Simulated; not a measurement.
Consider Pd(100).

The structure is that after relaxation.

The cell holds 4 atoms: 4 Pd. Its edges and angles: a = 2.751 Å, b = 2.751 Å, c = 23.835 Å, α = 90.0°, β = 90.0°, γ = 90.0°. Vacuum lies along c.

```xyz
4
Lattice="2.7506 0.0000 0.0000 0.0000 2.7506 0.0000 0.0000 0.0000 23.8350" Properties=species:S:1:pos:R:3
Pd    1.3753    1.3753    9.0000
Pd    0.0000    0.0000   10.9450
Pd    1.3753    1.3753   12.9019
Pd    0.0000    0.0000   14.8535
```

Method: plane-wave DFT, PBE-D3(BJ), built-in PAW. Settings: cutoff 420 eV, 11×11×1 k-mesh, smearing width 0.1 eV, metal Pd, face 100, adsorbate F, site top, 4 layers, coverage 0, PAW set soft 2. Values taken over the cell's volume include its vacuum.

Running mean over 1.945 Å of the planar mean; the ramp of the sawtooth is left out.

**Question.** Predict the electron's electrostatic potential energy less the Fermi level against z.

In the vacuum the potential turns flat, and its height over the Fermi level, 5.09 eV, is the work function of the face beside that plateau.

The electron's electrostatic potential energy less the Fermi level by z:

```csv
z (Å),electron's electrostatic potential energy less the Fermi level (eV)
3.0,5.09
3.5,5.09
4.0,5.09
4.5,5.09
5.0,5.09
5.5,5.08
6.0,5.06
6.5,4.95
7.0,4.53
7.5,2.70
8.0,-1.68
8.5,-6.21
9.0,-8.07
9.5,-8.41
10.0,-8.48
10.5,-8.55
11.0,-8.60
11.5,-8.57
12.0,-8.54
12.5,-8.58
13.0,-8.58
13.5,-8.47
14.0,-8.40
14.5,-8.32
15.0,-7.78
15.5,-5.10
16.0,-0.198
16.5,3.51
17.0,4.72
17.5,4.99
18.0,5.07
18.5,5.09
19.0,5.09
19.5,5.09
20.0,5.09
20.5,5.09
```

Measured cost of this study's runs, whether or not they are used above, all on 4 threads of Arm Neoverse V1, shared host:

| run | level | formula | atoms | k-mesh | cutoff | wall time |
| --- | --- | --- | --- | --- | --- | --- |
| relaxation of atoms | PBE-D3(BJ) | Pd | 4 | 11×11×1 | 420 eV | 9.8 s |
| relaxation of atoms | PBE-D3(BJ) | Pd36F | 37 | 4×4×1 | 420 eV | 14 min |
| relaxation of atoms and DOS | PBE-D3(BJ) | Pd16F | 17 | 6×6×1 | 420 eV | 2.9 min |
| relaxation of atoms and DOS | PBE-D3(BJ) | Pd8F | 18 | 6×6×1 | 420 eV | 3.6 min |
| relaxation of atoms | PBE-D3(BJ) | Pd4F | 5 | 11×11×1 | 420 eV | 27 s |
| SCF | PBE | Pd16F | 17 | 6×6×1 | 1320 eV | 6.9 min |
| SCF | RPBE | Pd16F | 17 | 6×6×1 | 420 eV | 65 s |
| SCF | LDA | Pd16F | 17 | 6×6×1 | 420 eV | 70 s |
| SCF | revPBE | Pd16F | 17 | 6×6×1 | 420 eV | 66 s |
| relaxation of atoms (altered settings) | PBE-D3(BJ) | Pd4F | 5 | 11×11×1 | 420 eV | 28 s |
| relaxation of atoms (altered settings) | revPBE+D3(BJ) | Pd | 4 | 11×11×1 | 420 eV | 17 s |

[Logs are printed without paths, hosts, clocks, repeated set-up lines and the standing remarks that a program may print on its own settings, such as how far it seeks lower states.]

[Hosts, paths, dates, database ids (printed as entryN), source tags and the programs' standing remarks are cut or masked in the printed files.]

[Maps of the electrostatic potential energy from the program leave out the sawtooth potential of an applied field or a dipole correction, so their vacuum need not be flat; planar profiles and work functions include it.]
